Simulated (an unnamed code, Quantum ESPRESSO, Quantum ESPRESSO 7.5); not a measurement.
**From contact to tunnelling: vacuum gaps between two Mo(110) faces**

Aim: how the conductance falls as the barrier grows, for vacuum gaps between two Mo(110) faces.

Main program and level: Quantum ESPRESSO 7.5; plane-wave DFT, PBE, PseudoDojo norm-conserving pseudopotentials (cross-check by the unnamed code with PAW datasets).

This is a report of a sequence of runs, with most program output left out.

## 1. The starting structure

The cell holds 16 atoms: 16 Mo. Its edges and angles: a = 3.160 Å, b = 2.737 Å, c = 36.517 Å, α = 90.0°, β = 90.0°, γ = 54.7°. It derives from Mo. Regions: left lead, 8 atoms (8 Mo); right lead, 8 atoms (8 Mo). The structure is stacked along c, and the current runs across the ab planes.

## 2. Ground state, 3 Å

One periodic cell holds a stretch of lead, the junction and more lead; the atoms stay as built.

Contents of j0.scf.in:

```
&control
  prefix = 'j0.scf'
  outdir = './out'
  pseudo_dir = './pseudo'
  calculation = 'scf'
  tprnfor = .true.
/
&system
  ibrav = 0
  nat = 16
  ntyp = 1
  ecutwfc = 72
  ecutrho = 288
  occupations = 'smearing'
  smearing = 'mv'
  degauss = 0.01
/
&electrons
  conv_thr = 1e-07
  mixing_beta = 0.25
  electron_maxstep = 120
  mixing_mode = 'local-TF'
/
ATOMIC_SPECIES
  Mo  95.9500  Mo.dojo-sr-pbe-0.4.1-standard.upf
CELL_PARAMETERS angstrom
  3.16000000000000 0.00000000000000 0.00000000000000
  1.58000000000000 2.23445742854949 0.00000000000000
  0.00000000000000 0.00000000000000 36.51686142824235
ATOMIC_POSITIONS crystal
  Mo  0.000000000000 0.000000000000 0.000000000000
  Mo  0.500000000000 0.000000000000 0.061189744714
  Mo  0.000000000000 0.000000000000 0.122379489428
  Mo  0.500000000000 0.000000000000 0.183569234142
  Mo  0.000000000000 0.000000000000 0.244758978856
  Mo  0.500000000000 0.000000000000 0.305948723570
  Mo  0.000000000000 0.000000000000 0.367138468284
  Mo  0.500000000000 0.000000000000 0.428328212998
  Mo  0.000000000000 0.000000000000 0.510482042288
  Mo  0.500000000000 0.000000000000 0.571671787002
  Mo  0.000000000000 0.000000000000 0.632861531716
  Mo  0.500000000000 0.000000000000 0.694051276430
  Mo  0.000000000000 0.000000000000 0.755241021144
  Mo  0.500000000000 0.000000000000 0.816430765858
  Mo  0.000000000000 0.000000000000 0.877620510572
  Mo  0.500000000000 0.000000000000 0.938810255286
K_POINTS automatic
  9 11 1 0 0 0
```

Started as:

```
> OMP_NUM_THREADS=1 mpirun -n 8 pw.x -nk 4 -in j0.scf.in > j0.scf.out
```

On 8 MPI ranks of Arm Neoverse N1, shared host.

Read from the output:

```
free energy  : -30596.8695 eV
Fermi energy : 20.57 eV
```

The run needed 14 iterations to bring the estimated error under 1e-07 Ry; the largest force on any atom, held or free, is 1.31 eV/Å.

## 3. The open system, 3 Å

prefixt takes both regions from one run: the lead from 0 to bdl, the scattering region from bdl to bds (units of alat). ikind = 1 puts the same lead on both sides. The program's T_tot counts both spins in a run without spin; the tables below give T per spin.

Contents of j0.cond.in:

```
&inputcond
  outdir = './out'
  prefixt = 'j0.scf'
  tran_file = 'j0.cond.dat'
  bdl = 1.4142135633
  bds = 11.5559688070
  ikind = 1
  ewind = 4.0
  epsproj = 1e-05
  nz1 = 7
  energy0 = 0.4
  denergy = -0.4
/
73
  0.00000000 0.00000000 0.00390625
  0.00000000 0.06250000 0.00781250
  0.00000000 0.12500000 0.00781250
  0.00000000 0.18750000 0.00781250
  0.00000000 0.25000000 0.00781250
  0.00000000 0.31250000 0.00781250
  0.00000000 0.37500000 0.00781250
  0.00000000 0.43750000 0.00781250
  0.00000000 0.50000000 0.00390625
  0.06250000 0.00000000 0.01562500
  0.06250000 0.12500000 0.01562500
  0.06250000 0.18750000 0.01562500
  0.06250000 0.25000000 0.01562500
  0.06250000 0.31250000 0.01562500
  0.06250000 0.37500000 0.01562500
  0.06250000 0.43750000 0.01562500
  0.06250000 0.50000000 0.01562500
  0.12500000 0.00000000 0.01562500
  0.12500000 0.06250000 0.00781250
  0.12500000 0.18750000 0.01562500
  0.12500000 0.25000000 0.01562500
  0.12500000 0.31250000 0.01562500
  0.12500000 0.37500000 0.01562500
  0.12500000 0.43750000 0.01562500
  0.12500000 0.50000000 0.01562500
  0.12500000 0.56250000 0.00781250
  0.18750000 0.00000000 0.01562500
  0.18750000 0.06250000 0.01562500
  0.18750000 0.25000000 0.01562500
  0.18750000 0.31250000 0.01562500
  0.18750000 0.37500000 0.01562500
  0.18750000 0.43750000 0.01562500
  0.18750000 0.50000000 0.01562500
  0.18750000 0.56250000 0.01562500
  0.25000000 0.00000000 0.01562500
  0.25000000 0.06250000 0.01562500
  0.25000000 0.12500000 0.00781250
  0.25000000 0.31250000 0.01562500
  0.25000000 0.37500000 0.01562500
  0.25000000 0.43750000 0.01562500
  0.25000000 0.50000000 0.01562500
  0.25000000 0.56250000 0.01562500
  0.25000000 0.62500000 0.00781250
  0.31250000 0.00000000 0.01562500
  0.31250000 0.06250000 0.01562500
  0.31250000 0.12500000 0.01562500
  0.31250000 0.37500000 0.01562500
  0.31250000 0.43750000 0.01562500
  0.31250000 0.50000000 0.01562500
  0.31250000 0.56250000 0.01562500
  0.31250000 0.62500000 0.01562500
  0.37500000 0.00000000 0.01562500
  0.37500000 0.06250000 0.01562500
  0.37500000 0.12500000 0.01562500
  0.37500000 0.18750000 0.00781250
  0.37500000 0.43750000 0.01562500
  0.37500000 0.50000000 0.01562500
  0.37500000 0.56250000 0.01562500
  0.37500000 0.62500000 0.01562500
  0.37500000 0.68750000 0.00781250
  0.43750000 0.00000000 0.01562500
  0.43750000 0.06250000 0.01562500
  0.43750000 0.12500000 0.01562500
  0.43750000 0.18750000 0.01562500
  0.43750000 0.50000000 0.01562500
  0.43750000 0.56250000 0.01562500
  0.43750000 0.62500000 0.01562500
  0.43750000 0.68750000 0.01562500
  0.50000000 0.00000000 0.00781250
  0.50000000 0.06250000 0.01562500
  0.50000000 0.12500000 0.01562500
  0.50000000 0.18750000 0.01562500
  0.50000000 0.25000000 0.00781250
3
```

Started as:

```
> OMP_NUM_THREADS=1 mpirun -n 8 pwcond.x -in j0.cond.in > j0.cond.out
```

Numbers from this step:

- lead channels at the Fermi level, one spin: 1.094
- transmission at the Fermi level, one spin: 0.5228
- conductance: 0.5228 G₀

Per spin; mean over the k mesh across the current. Table of open channels, zone mean by energy, zero at the Fermi level:

```tsv
energy (eV)	open channels, zone mean
-0.400	0.977
0.000	1.09
0.400	1.41
```

Per spin; mean over the k mesh across the current. Transmission, zone mean against energy, zero at the Fermi level:

```tsv
energy (eV)	transmission, zone mean
-0.400	0.529
0.000	0.523
0.400	0.623
```

At 0.000 eV; k in fractions of b1, b2. Transmission by k point, the first 40 of 73 rows:

```tsv
k1	k2	weight	t	channels
0	0	0.003906	0.8163	2
0	0.0625	0.007812	0.7591	2
0	0.125	0.007812	0.6966	3
0	0.1875	0.007812	0.9027	4
0	0.25	0.007812	0.7637	2
0	0.3125	0.007812	0.6748	3
0	0.375	0.007812	0.5888	2
0	0.4375	0.007812	1.099	2
0	0.5	0.003906	0.8498	2
0.0625	0	0.01562	0.8087	2
0.0625	0.125	0.01562	0.1996	1
0.0625	0.1875	0.01562	0.7712	3
0.0625	0.25	0.01562	1.072	2
0.0625	0.3125	0.01562	0.2614	2
0.0625	0.375	0.01562	0.4139	1
0.0625	0.4375	0.01562	1.363	2
0.0625	0.5	0.01562	1.075	2
0.125	0	0.01562	0.4943	2
0.125	0.0625	0.007812	0.8152	2
0.125	0.1875	0.01562	0.3045	1
0.125	0.25	0.01562	0.4753	2
0.125	0.3125	0.01562	0.2149	2
0.125	0.375	0.01562	0	0
0.125	0.4375	0.01562	0.6793	1
0.125	0.5	0.01562	1.265	2
0.125	0.5625	0.007812	1.195	2
0.1875	0	0.01562	0.3519	1
0.1875	0.0625	0.01562	0.4297	1
0.1875	0.25	0.01562	0	0
0.1875	0.3125	0.01562	0	0
0.1875	0.375	0.01562	0	0
0.1875	0.4375	0.01562	0	0
0.1875	0.5	0.01562	0.8111	1
0.1875	0.5625	0.01562	0.8137	2
0.25	0	0.01562	0	0
0.25	0.0625	0.01562	0.5179	1
0.25	0.125	0.007812	0.6445	1
0.25	0.3125	0.01562	0	0
0.25	0.375	0.01562	0	0
0.25	0.4375	0.01562	0	0
```

The run is unpolarised; a magnetic state was not tried, may lie lower and would change T.

## 4. The same in the unnamed code, 3 Å

As a check, the same structure is run in the unnamed code.

Level of this step: plane-wave DFT, PBE, unnamed-code PAW (unnamed code).

Contents of input.yaml:

```yaml
crystal:
  lattice:
    - [3.16, 0.0, 0.0]
    - [1.58, 2.2344574285, 0.0]
    - [0.0, 0.0, 36.5168614282]
  atoms:
    - { symbol: Mo, position: [0.0, 0.0, 0.0] }
    - { symbol: Mo, position: [0.5, 0.0, 0.0611897447] }
    - { symbol: Mo, position: [0.0, 0.0, 0.1223794894] }
    - { symbol: Mo, position: [0.5, 0.0, 0.1835692341] }
    - { symbol: Mo, position: [0.0, 0.0, 0.2447589789] }
    - { symbol: Mo, position: [0.5, 0.0, 0.3059487236] }
    - { symbol: Mo, position: [0.0, 0.0, 0.3671384683] }
    - { symbol: Mo, position: [0.5, 0.0, 0.428328213] }
    - { symbol: Mo, position: [0.0, 0.0, 0.5104820423] }
    - { symbol: Mo, position: [0.5, 0.0, 0.571671787] }
    - { symbol: Mo, position: [0.0, 0.0, 0.6328615317] }
    - { symbol: Mo, position: [0.5, 0.0, 0.6940512764] }
    - { symbol: Mo, position: [0.0, 0.0, 0.7552410211] }
    - { symbol: Mo, position: [0.5, 0.0, 0.8164307659] }
    - { symbol: Mo, position: [0.0, 0.0, 0.8776205106] }
    - { symbol: Mo, position: [0.5, 0.0, 0.9388102553] }
kpoints:
  mp_grid: { grid: [9, 11, 1] }
hamiltonian:
  xc: pbe
scf:
  occupations: { method: fermi_dirac, width: 0.1 }
  convergence: { dr2_threshold: 1.0e-08 }
output:
  transmission: { leads: [[0, 2]], e_range: [-0.4, 0.4], de: 0.4, kmesh: [16, 16] }
  write_potential: true
  write_density: true
  volumetric_format: npy
  elf: true
```

Started as:

```
> dft run input.yaml --threads 8 --pin off --max-ram 16384MiB --backend cpu --events-out ev --progress --plain --runs-dir out
```

Wall time 77 s (8 threads); peak memory 2.5 GiB; 7.7 min of CPU time.

Numbers from this step:

- free energy: -79295.5288 eV
- energy at zero smearing: -79295.3490 eV
- smearing term TS: 0.3596 eV
- Fermi energy: 20.32 eV
- symmetry operations: 4
- transmission at the Fermi level, one spin: 0.5260
- step of the lead's Hamiltonian over a period: 2.1 meV

Per spin; mean over the k mesh across the current. Table of transmission, zone mean by energy, zero at the Fermi level:

```tsv
energy (eV)	transmission, zone mean
-0.400	0.529
0.000	0.526
0.400	0.629
```

Per spin; mean over the k mesh across the current. The open channels, zone mean by energy, zero at the Fermi level:

```tsv
energy (eV)	open channels, zone mean
-0.400	0.977
0.000	1.09
0.400	1.41
```

Valence density in the ca plane at fractional y = 0.000, with atoms of Mo within 0.2 Å of it. It is the smooth field of the valence electrons, not physical close to the nuclei.

Ten even steps from '0' (0.1 e/Å³) to '9' (6.5 e/Å³), each cell a mean:
```
00000004896100000000027983000000015995100000
00110001332000110000002321000110001331000110
03663000000002574100000000014762000000003663
16996100000004998200000000027995100000016997
15995100000003897200000000016984000000015996
01331000110001332000000110002331000110001331
00000002674100000000015752000000013663000000
00000015997100000000028994000000017996100000
```
Columns run along c (16.0 Å, from fractional 0.28 to 0.72 of the cell), rows up along a (3.2 Å). Atoms in or near the plane, at fractional coordinates: Mo at (0.31, 0.50), Mo at (0.37, 0.00), Mo at (0.43, 0.50), Mo at (0.51, 0.00), Mo at (0.57, 0.50), Mo at (0.63, 0.00), Mo at (0.69, 0.50).

ELF in the ca plane at fractional y = 0.000, with atoms of Mo within 0.2 Å of it. It is the smooth field of the valence electrons, not physical close to the nuclei.

Ten even steps from '0' (0.16) to '9' (0.74), each cell a mean:
```
22112228879422101221069797232012249889322102
21221114675221232001026763222221225764221221
27998221000225999401100001238996221001227998
49559424324328749701332233159479223224239659
39889322102327979601221013259788222112239879
24674121221223676101002321225764111221224675
21001227998321000011049995220001238997221001
24224239649523322330089488233234249569324324
```
Columns run along c (16.0 Å, from fractional 0.28 to 0.72 of the cell), rows up along a (3.2 Å). Atoms in or near the plane, at fractional coordinates: Mo at (0.31, 0.50), Mo at (0.37, 0.00), Mo at (0.43, 0.50), Mo at (0.51, 0.00), Mo at (0.57, 0.50), Mo at (0.63, 0.00), Mo at (0.69, 0.50).

The unnamed code finds T = 0.526 against pwcond's 0.523.

## 5. Ground state, 4 Å

Level of this step: plane-wave DFT, PBE, PseudoDojo norm-conserving pseudopotentials (Quantum ESPRESSO 7.5).

Contents of j1.scf.in:

```
&control
  prefix = 'j1.scf'
  outdir = './out'
  pseudo_dir = './pseudo'
  calculation = 'scf'
  tprnfor = .true.
/
&system
  ibrav = 0
  nat = 16
  ntyp = 1
  ecutwfc = 72
  ecutrho = 288
  occupations = 'smearing'
  smearing = 'mv'
  degauss = 0.01
/
&electrons
  conv_thr = 1e-07
  mixing_beta = 0.25
  electron_maxstep = 120
  mixing_mode = 'local-TF'
/
ATOMIC_SPECIES
  Mo  95.9500  Mo.dojo-sr-pbe-0.4.1-standard.upf
CELL_PARAMETERS angstrom
  3.16000000000000 0.00000000000000 0.00000000000000
  1.58000000000000 2.23445742854949 0.00000000000000
  0.00000000000000 0.00000000000000 37.51686142824235
ATOMIC_POSITIONS crystal
  Mo  0.000000000000 0.000000000000 0.000000000000
  Mo  0.500000000000 0.000000000000 0.059558751545
  Mo  0.000000000000 0.000000000000 0.119117503090
  Mo  0.500000000000 0.000000000000 0.178676254635
  Mo  0.000000000000 0.000000000000 0.238235006180
  Mo  0.500000000000 0.000000000000 0.297793757725
  Mo  0.000000000000 0.000000000000 0.357352509269
  Mo  0.500000000000 0.000000000000 0.416911260814
  Mo  0.000000000000 0.000000000000 0.523529987641
  Mo  0.500000000000 0.000000000000 0.583088739186
  Mo  0.000000000000 0.000000000000 0.642647490731
  Mo  0.500000000000 0.000000000000 0.702206242275
  Mo  0.000000000000 0.000000000000 0.761764993820
  Mo  0.500000000000 0.000000000000 0.821323745365
  Mo  0.000000000000 0.000000000000 0.880882496910
  Mo  0.500000000000 0.000000000000 0.940441248455
K_POINTS automatic
  9 11 1 0 0 0
```

Started as:

```
> OMP_NUM_THREADS=1 mpirun -n 8 pw.x -nk 4 -in j1.scf.in > j1.scf.out
```

Numbers from this step:

```
free energy  : -30595.7249 eV
Fermi energy : 19.93 eV
```

## 6. Transmission with pwcond.x, 4 Å

j1.cond.in, as its differences from the input of step 3:

```diff
@@ -2,6 +2,6 @@
   outdir = './out'
-  prefixt = 'j0.scf'
-  tran_file = 'j0.cond.dat'
+  prefixt = 'j1.scf'
+  tran_file = 'j1.cond.dat'
   bdl = 1.4142135633
-  bds = 11.5559688070
+  bds = 11.8724245032
   ikind = 1
```

Started as:

```
> OMP_NUM_THREADS=1 mpirun -n 8 pwcond.x -in j1.cond.in > j1.cond.out
```

This step gave:

| Item | Value |
| --- | --- |
| transmission at the Fermi level, one spin | 0.2077 |
| conductance | 0.2077 G₀ |

Per spin; mean over the k mesh across the current. Transmission, zone mean against energy, zero at the Fermi level:

```tsv
energy (eV)	transmission, zone mean
-0.400	0.155
0.000	0.208
0.400	0.310
```

The run is unpolarised; a magnetic state was not tried, may lie lower and would change T.

T goes from 0.523 to 0.208, a factor of 2.5.

## 7. Cross-check with the unnamed code, 4 Å

Level of this step: plane-wave DFT, PBE, unnamed-code PAW (unnamed code).

Contents of input.yaml:

```yaml
crystal:
  lattice:
    - [3.16, 0.0, 0.0]
    - [1.58, 2.2344574285, 0.0]
    - [0.0, 0.0, 37.5168614282]
  atoms:
    - { symbol: Mo, position: [0.0, 0.0, 0.0] }
    - { symbol: Mo, position: [0.5, 0.0, 0.0595587515] }
    - { symbol: Mo, position: [0.0, 0.0, 0.1191175031] }
    - { symbol: Mo, position: [0.5, 0.0, 0.1786762546] }
    - { symbol: Mo, position: [0.0, 0.0, 0.2382350062] }
    - { symbol: Mo, position: [0.5, 0.0, 0.2977937577] }
    - { symbol: Mo, position: [0.0, 0.0, 0.3573525093] }
    - { symbol: Mo, position: [0.5, 0.0, 0.4169112608] }
    - { symbol: Mo, position: [0.0, 0.0, 0.5235299876] }
    - { symbol: Mo, position: [0.5, 0.0, 0.5830887392] }
    - { symbol: Mo, position: [0.0, 0.0, 0.6426474907] }
    - { symbol: Mo, position: [0.5, 0.0, 0.7022062423] }
    - { symbol: Mo, position: [0.0, 0.0, 0.7617649938] }
    - { symbol: Mo, position: [0.5, 0.0, 0.8213237454] }
    - { symbol: Mo, position: [0.0, 0.0, 0.8808824969] }
    - { symbol: Mo, position: [0.5, 0.0, 0.9404412485] }
kpoints:
  mp_grid: { grid: [9, 11, 1] }
hamiltonian:
  xc: pbe
scf:
  occupations: { method: fermi_dirac, width: 0.1 }
  convergence: { dr2_threshold: 1.0e-08 }
output:
  transmission: { leads: [[0, 2]], e_range: [-0.4, 0.4], de: 0.4, kmesh: [16, 16] }
  write_potential: true
  write_density: true
  volumetric_format: npy
```

Started as:

```
> dft run input.yaml --threads 8 --pin off --max-ram 16384MiB --backend cpu --events-out ev --progress --plain --runs-dir out
```

Wall time 76 s (8 threads); peak memory 2.6 GiB.

This step gave:

```
free energy                                  : -79294.4032 eV
energy at zero smearing                      : -79294.2088 eV
smearing term TS                             : 0.3889 eV
Fermi energy                                 : 19.68 eV
transmission at the Fermi level, one spin    : 0.2115
step of the lead's Hamiltonian over a period : 2.2 meV
```

Per spin; mean over the k mesh across the current. The transmission, zone mean by energy, zero at the Fermi level:

```tsv
energy (eV)	transmission, zone mean
-0.400	0.156
0.000	0.211
0.400	0.312
```

The unnamed code finds T = 0.211 against pwcond's 0.208.

## 8. SCF with pw.x, 5 Å

Level of this step: plane-wave DFT, PBE, PseudoDojo norm-conserving pseudopotentials (Quantum ESPRESSO 7.5).

Contents of j2.scf.in:

```
&control
  prefix = 'j2.scf'
  outdir = './out'
  pseudo_dir = './pseudo'
  calculation = 'scf'
  tprnfor = .true.
/
&system
  ibrav = 0
  nat = 16
  ntyp = 1
  ecutwfc = 72
  ecutrho = 288
  occupations = 'smearing'
  smearing = 'mv'
  degauss = 0.01
/
&electrons
  conv_thr = 1e-07
  mixing_beta = 0.25
  electron_maxstep = 120
  mixing_mode = 'local-TF'
/
ATOMIC_SPECIES
  Mo  95.9500  Mo.dojo-sr-pbe-0.4.1-standard.upf
CELL_PARAMETERS angstrom
  3.16000000000000 0.00000000000000 0.00000000000000
  1.58000000000000 2.23445742854949 0.00000000000000
  0.00000000000000 0.00000000000000 38.51686142824235
ATOMIC_POSITIONS crystal
  Mo  0.000000000000 0.000000000000 0.000000000000
  Mo  0.500000000000 0.000000000000 0.058012448203
  Mo  0.000000000000 0.000000000000 0.116024896406
  Mo  0.500000000000 0.000000000000 0.174037344609
  Mo  0.000000000000 0.000000000000 0.232049792812
  Mo  0.500000000000 0.000000000000 0.290062241015
  Mo  0.000000000000 0.000000000000 0.348074689218
  Mo  0.500000000000 0.000000000000 0.406087137421
  Mo  0.000000000000 0.000000000000 0.535900414376
  Mo  0.500000000000 0.000000000000 0.593912862579
  Mo  0.000000000000 0.000000000000 0.651925310782
  Mo  0.500000000000 0.000000000000 0.709937758985
  Mo  0.000000000000 0.000000000000 0.767950207188
  Mo  0.500000000000 0.000000000000 0.825962655391
  Mo  0.000000000000 0.000000000000 0.883975103594
  Mo  0.500000000000 0.000000000000 0.941987551797
K_POINTS automatic
  9 11 1 0 0 0
```

Started as:

```
> OMP_NUM_THREADS=1 mpirun -n 8 pw.x -nk 4 -in j2.scf.in > j2.scf.out
```

Hardware: 8 MPI ranks.

Read from the output:

```
free energy  : -30595.3577 eV
Fermi energy : 19.31 eV
```

## 9. The open system, 5 Å

j2.cond.in, as its differences from the input of step 6:

```diff
@@ -2,6 +2,6 @@
   outdir = './out'
-  prefixt = 'j1.scf'
-  tran_file = 'j1.cond.dat'
+  prefixt = 'j2.scf'
+  tran_file = 'j2.cond.dat'
   bdl = 1.4142135633
-  bds = 11.8724245032
+  bds = 12.1888801994
   ikind = 1
```

Started as:

```
> OMP_NUM_THREADS=1 mpirun -n 8 pwcond.x -in j2.cond.in > j2.cond.out
```

Numbers from this step:

- lead channels at the Fermi level, one spin: 1.078
- transmission at the Fermi level, one spin: 0.1864
- conductance: 0.1864 G₀

Per spin; mean over the k mesh across the current. The transmission, zone mean by energy, zero at the Fermi level:

```tsv
energy (eV)	transmission, zone mean
-0.400	0.129
0.000	0.186
0.400	0.212
```

At 0.000 eV; k in fractions of b1, b2. Transmission by k point, the first 40 of 73 rows:

```tsv
k1	k2	weight	t	channels
0	0	0.003906	0.978	2
0	0.0625	0.007812	0.9857	2
0	0.125	0.007812	0.8008	3
0	0.1875	0.007812	0.6238	4
0	0.25	0.007812	0.2996	2
0	0.3125	0.007812	0.6111	3
0	0.375	0.007812	0.00314	2
0	0.4375	0.007812	0.009644	2
0	0.5	0.003906	0.003488	2
0.0625	0	0.01562	0.9971	2
0.0625	0.125	0.01562	0.2821	1
0.0625	0.1875	0.01562	0.8049	3
0.0625	0.25	0.01562	0.5438	2
0.0625	0.3125	0.01562	0.2463	2
0.0625	0.375	0.01562	0.02935	1
0.0625	0.4375	0.01562	0.0144	2
0.0625	0.5	0.01562	0.00451	2
0.125	0	0.01562	0.5718	2
0.125	0.0625	0.007812	0.9984	2
0.125	0.1875	0.01562	0.7691	1
0.125	0.25	0.01562	0.1231	2
0.125	0.3125	0.01562	0.5458	2
0.125	0.375	0.01562	0	0
0.125	0.4375	0.01562	2.96e-4	1
0.125	0.5	0.01562	0.004683	2
0.125	0.5625	0.007812	0.003513	2
0.1875	0	0.01562	0.9819	1
0.1875	0.0625	0.01562	0.4086	1
0.1875	0.25	0.01562	0	0
0.1875	0.3125	0.01562	0	0
0.1875	0.375	0.01562	0	0
0.1875	0.4375	0.01562	0	0
0.1875	0.5	0.01562	0.002987	1
0.1875	0.5625	0.01562	0.002734	1
0.25	0	0.01562	0	0
0.25	0.0625	0.01562	0.9991	1
0.25	0.125	0.007812	0.9877	1
0.25	0.3125	0.01562	0	0
0.25	0.375	0.01562	0	0
0.25	0.4375	0.01562	0	0
```

The run is unpolarised; a magnetic state was not tried, may lie lower and would change T.

T goes from 0.208 to 0.186, a factor of 1.1.

(Part 1 of 3 ends here.)

[Logs are printed without paths, hosts, clocks, repeated set-up lines and the standing remarks that a program may print on its own settings, such as how far it seeks lower states.]

[Hosts, paths, dates, database ids (printed as entryN), source tags and the programs' standing remarks are cut or masked in the printed files.]

[Maps of the electrostatic potential energy from the unnamed code leave out the sawtooth potential of an applied field or a dipole correction, so their vacuum need not be flat; planar profiles and work functions include it.]
